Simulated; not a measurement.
**Collinear magnetic orders of 1 ML Fe on Ag(001), 2 substrate layers**

Does 1 ML Fe on Ag(001), 2 substrate layers prefer parallel or opposed moments?

Method: LDA; plane-wave spin-polarised DFT, collinear, PAW, self-consistent single point; PAW set soft_1.

Most raw output is cut from this account.

## Step 1: The starting structure

The cell holds 3 atoms: 2 Ag and 1 Fe. Its edges and angles: a = 2.889 Å, b = 2.889 Å, c = 17.815 Å, α = 90.0°, β = 90.0°, γ = 90.0°. pseudomorphic film on the measured substrate lattice, hard-sphere layer spacings, unrelaxed, 14 A of vacuum. Vacuum lies along c.

## Step 2: Order 1, typed as ferro +

A self-consistent run from these starting moments shows which magnetic state they lead to.

All moments start parallel, the simplest order.

Input file input.yaml:

```yaml
crystal:
  lattice:
    - [2.888885, 0.0, 0.0]
    - [0.0, 2.888885, 0.0]
    - [0.0, 0.0, 17.815088]
  atoms:
    - { symbol: Ag, position: [0.0, 0.0, 0.392925] }
    - { symbol: Ag, position: [0.5, 0.5, 0.507589] }
    - { symbol: Fe, position: [0.0, 0.0, 0.607075], spin: 2.8 }
magnetization:
  spin_polarized: true
kpoints:
  mp_grid: { grid: [14, 14, 1] }
hamiltonian:
  xc: lda
  pseudopotentials: { kind: paw, paw: { folder: soft_1 }, xc_functional: pbe }
scf:
  occupations: { method: fermi_dirac, width: 0.1 }
  lower_state_search: "off"
checkpoint:
  write: ground.run
  compress: false
  write_wavefunctions: false
  write_every: 100000
output:
  write_density: true
  write_potential: true
  elf: true
  volumetric_format: npy
```

Run with:

```sh
$ dft run input.yaml --threads 4 --pin off --max-ram 8192MiB --backend cpu --events-out ev --progress --plain --runs-dir out
```

The job ended after 20 s (4 threads of Arm Neoverse V2, shared host; peak memory 0.65 GiB; 75 s of CPU time).

Site moment by atom:

```csv
atom,site moment (μB)
Ag1,-0.01
Ag2,0.02
Fe3,3.01
```

The run ends ferromagnetic, with moments up to 3.01 μB.

Spin density in the ca plane at fractional y = 0.000, with atoms of Ag and Fe within 0.2 Å of it.

Ten even steps from '0' (0.0 e/Å³) to '9' (4.6 e/Å³), each cell a mean:
```
00000000000000000000000001661000000000000000
00000000000000000000000000110000000000000000
00000000000000000000000000000000000000000000
00000000000000000000000000000000000000000000
00000000000000000000000000000000000000000000
00000000000000000000000000000000000000000000
00000000000000000000000000330000000000000000
00000000000000000000000002992000000000000000
```
Columns run along c (17.8 Å), rows up along a (2.9 Å). Atoms in or near the plane, at fractional coordinates: Ag at (0.39, 0.00), Fe at (0.61, 0.00).

Valence density in the ca plane at fractional y = 0.000, with atoms of Ag and Fe within 0.2 Å of it. It is the smooth field of the valence electrons, not physical close to the nuclei.

Ten steps, logarithmic in the rise over the least value, from '0' (0 e/Å³) to '9' (23 e/Å³), each cell a mean:
```
00000000000000147984100126995100000000000000
00000000000000025653111113553100000000000000
00000000000000012321111111221000000000000000
00000000000000001111111111110000000000000000
00000000000000011211111111111000000000000000
00000000000000024542111112332000000000000000
00000000000000136874100114774100000000000000
00000000000000148985100126996100000000000000
```
Columns run along c (17.8 Å), rows up along a (2.9 Å). Atoms in or near the plane, at fractional coordinates: Ag at (0.39, 0.00), Fe at (0.61, 0.00).

ELF in the ca plane at fractional y = 0.000, with atoms of Ag and Fe within 0.2 Å of it. It is the smooth field of the valence electrons, not physical close to the nuclei.

Ten even steps from '0' (0.00) to '9' (0.82), each cell a mean:
```
00000000000001246864212214884110000000000000
00000000000001234543222222442111000000000000
00000000000001122322222222222221000000000000
00000000000001122222222233333331000000000000
00000000000001122222222233223321000000000000
00000000000001123432222222332111000000000000
00000000000001245653212213663111000000000000
00000000000001247974211114994110000000000000
```
Columns run along c (17.8 Å), rows up along a (2.9 Å). Atoms in or near the plane, at fractional coordinates: Ag at (0.39, 0.00), Fe at (0.61, 0.00).

## Step 3: Run 2 (antiferro q=(1/2,1/2,0) +−)

Wavevectors q are in fractions of the reciprocal vectors of the first cell as typed.

Opposed moments come next; the k mesh has the same density, so that energies compare.

The cell is doubled to 6 atoms to hold this order.

input.yaml, the sections that differ from step 2:

```yaml
crystal:
  lattice:
    - [5.77777, 0.0, 0.0]
    - [2.888885, 2.888885, 0.0]
    - [0.0, 0.0, 17.815088]
  atoms:
    - { symbol: Ag, position: [0.0, 0.0, 0.392925] }
    - { symbol: Ag, position: [0.5, 0.0, 0.392925] }
    - { symbol: Ag, position: [0.0, 0.5, 0.507589] }
    - { symbol: Ag, position: [0.5, 0.5, 0.507589] }
    - { symbol: Fe, position: [0.0, 0.0, 0.607075], spin: 2.8 }
    - { symbol: Fe, position: [0.5, 0.0, 0.607075], spin: -2.8 }
kpoints:
  mp_grid: { grid: [7, 14, 1] }
# magnetization, hamiltonian, scf, checkpoint: as in step 2
# output: removed
```

Run time: 24 s. Hardware: 4 threads; peak memory 0.96 GiB; 89 s of CPU time.

Site moment by atom:

| atom | site moment (μB) |
| --- | --- |
| Ag1 | 0.01 |
| Ag2 | -0.01 |
| Ag3 | 0.00 |
| Ag4 | 0.00 |
| Fe5 | 3.03 |
| Fe6 | -3.03 |

The run ends antiferromagnetic, with moments up to 3.03 μB, 82.1 meV an atom above the first run in free energy.

## Step 4: Order 3, typed as antiferro q=(0,1/2,0) +−

This order needs a doubled cell of 6 atoms.

This run holds the same structure in another cell (a 5.778 → 2.889 Å, b 4.086 → 5.778 Å, γ 45.0 → 90.0°).

input.yaml, the sections that differ from step 3:

```yaml
crystal:
  lattice:
    - [2.888885, 0.0, 0.0]
    - [0.0, 5.77777, 0.0]
    - [0.0, 0.0, 17.815088]
  atoms:
    - { symbol: Ag, position: [0.0, 0.0, 0.392925] }
    - { symbol: Ag, position: [0.0, 0.5, 0.392925] }
    - { symbol: Ag, position: [0.5, 0.25, 0.507589] }
    - { symbol: Ag, position: [0.5, 0.75, 0.507589] }
    - { symbol: Fe, position: [0.0, 0.0, 0.607075], spin: 2.8 }
    - { symbol: Fe, position: [0.0, 0.5, 0.607075], spin: -2.8 }
kpoints:
  mp_grid: { grid: [14, 7, 1] }
# magnetization, hamiltonian, scf, checkpoint: as in step 3
```

Elapsed: 34 s, on 4 threads; peak memory 1.1 GiB.

Site moment by atom:

```
atom  site moment (μB)
 Ag1              0.00
 Ag2              0.00
 Ag3              0.00
 Ag4              0.00
 Fe5              3.01
 Fe6             -3.01
```

The run ends antiferromagnetic, with moments up to 3.01 μB, 45.9 meV an atom above the first run in free energy.

## Step 5: The states side by side

Lowest of the starts tried; no proof of the ground state. Ranking, by row:

```
               typed order        final state  order kept  energy over the lowest (meV an atom)  energy (meV a magnetic atom)  largest moment (μB)  net moment (μB a cell)  atoms
                   ferro +      ferromagnetic         yes                                     0                             0                3.009                   3.057      3
  antiferro q=(0,1/2,0) +-  antiferromagnetic         yes                                 45.89                         137.7                3.007                       0      6
antiferro q=(1/2,1/2,0) +-  antiferromagnetic         yes                                 82.09                         246.3                3.026                       0      6
```

## Step 6: Do the couplings give these energies?

Couplings from a run on the lowest state (constrained moments), the nearest shells, then any above a tenth of the largest J:

```csv
pair,distance (Å),mean J (meV),range within the shell (meV)
Fe–Fe,2.89,22.4,0
Fe–Fe,4.09,3.36,0
Fe–Fe,5.78,-1.79,0
Fe–Fe,6.46,-0.0742,0
```

With E = −Σ J e·e over ordered pairs, summed pair by pair out to 8.17 Å, the orders cost (meV a magnetic atom):

```csv
typed order,self-consistent,from the couplings
ferro +,0.0,0.0
"antiferro q=(0,1/2,0) +-",137.7,115.8
"antiferro q=(1/2,1/2,0) +-",246.3,177.8
```

## Step 7: Results

```yaml
lowest_state_found: ferromagnetic (typed ferro +)
largest_site_moment_in_that_state: 3.01 μB
net_moment_a_cell_in_that_state: 3.06 μB
next_state: antiferromagnetic, 138 meV a magnetic atom higher
```

Of the runs that finished, the ferromagnetic state from the start «ferro +» lies lowest, with moments up to 3.01 μB, 138 meV a magnetic atom below the next, an antiferromagnetic state. The moments on Fe change by no more than 1 % between the orders, so they keep their size. The couplings rank the orders as the self-consistent runs do; the largest miss is 68.5 meV, on an order at 246 meV.

Caveats: Only free energies at a smearing of 0.1 eV are compared; with states at the Fermi level the differences shift at zero width. Only 3 distinct end states were reached, which is no proof of the ground state: further patterns and wavevectors are not in the ranking. The program's own search for lower states was off in the run that this rests on.

[Logs and program files are shortened in this print: banners, set-up blocks, solver, clock and traceback lines can be left out without a mark of their own.]

[Logs are printed without paths, hosts, clocks, repeated set-up lines and the standing remarks that a program may print on its own settings, such as how far it seeks lower states.]

[Hosts, paths, dates, database ids (printed as entryN), source tags and the programs' standing remarks are cut or masked in the printed files.]

[Where a cell is said to come from a database of computed structures, the database is the Materials Project.]
